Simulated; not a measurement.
# Sr2C (built on the sites of a database entry of Be2C), mode at q = (0, -0.5, -0.5) of 39.6i cm⁻¹, pattern of space group no. 137: energy from the parent against largest atomic shift, fitted and tested on a withheld row

System: Sr2C (built on the sites of a database entry of Be2C), mode at q = (0, -0.5, -0.5) of 39.6i cm⁻¹, pattern of space group no. 137, 4 Sr and 2 C in the cell. Cell as run: a = 4.678, b = 4.678, c = 6.616 Å, angles 90.0, 90.0, 90.0°, 6 atoms. From the study “What Sr2C (built on the sites of a database entry of Be2C) distorts into”.

Method: DFT PBEsol, scalar-relativistic, plane waves, PAW. Settings shared by all rows: cutoff 420 eV, Methfessel-Paxton occupations, smearing width 0.15 eV. Each path keeps the symmetry of its pattern, so a lower phase may lie along a pattern not tried. A phonon run warned that its eigensolver left some bands unconverged in a pass. The starting cell was built on a prototype and not taken from a measurement, so the phase need not exist.

The table, with one value held back:

```csv
largest atomic shift (Å),energy from the parent (meV/atom)
0,0.00
0.04,-0.28
0.08,-1.08
0.14,-3.12
0.22,-6.71
0.32,-10.22
0.45,?
0.6,30.45
```

Fit the rows given and predict the energy from the parent at largest atomic shift = 0.45 Å.

**Law.** Measured from the parent, where it is zero, the energy is expanded in even powers of the amplitude, as for a mode whose two signs are alike. In symbols, E = c2 u² + c4 u⁴ + c6 u⁶, with energy from the parent in meV/atom.

**Fit.** Least squares on 6 rows gives c2 = -173.42, c4 = 719.74 and c6 = -8.5127.

```csv
largest atomic shift (Å),computed,fit,computed − fit
0.04,-0.28,-0.276,-0.004
0.08,-1.08,-1.080,0.000
0.14,-3.12,-3.123,0.003
0.22,-6.71,-6.708,-0.002
0.32,-10.22,-10.220,0.000
0.6,30.45,30.450,0.000
```

The quadratic term is negative, so the parent is unstable along this mode; the fit's minimum lies at u = 0.347 Å, 10.5 meV/atom down.

**Prediction.** At largest atomic shift = 0.45 Å the law predicts -5.674 meV/atom. The computed value is -4.79 meV/atom, 0.884 above the prediction. The row lies between fitted rows, so this is an interpolation. The miss is 410 times the rms residual of the fit, 0.002.

So the prediction fails: the law follows the fitted rows but not this one.

Measured cost of this study's runs, whether or not they are used above (PBEsol, Sr2C, cutoff 420 eV), all on 4 threads of Arm Neoverse V2, shared host:

| run | atoms | k-mesh | q-mesh | runs | wall time |
| --- | --- | --- | --- | --- | --- |
| SCF | 3 | 4×4×4 | – | 1 | 0.83 s |
| cell relaxation | 3 | 10×10×10 | – | 3 | 2 to 7.6 s each |
| DFPT phonons | 3 | 10×10×10 | – | 1 | 7.6 s |
| DFPT phonons | 3 | 10×10×10 | 2×2×2 | 1 | 35 s |
| SCF | 6 | 8×8×6 | – | 8 | 3 to 4 s each |

[Logs are printed without paths, hosts, clocks, repeated set-up lines and the standing remarks that a program may print on its own settings, such as how far it seeks lower states.]

[Hosts, paths, dates, database ids (printed as entryN), source tags and the programs' standing remarks are cut or masked in the printed files.]
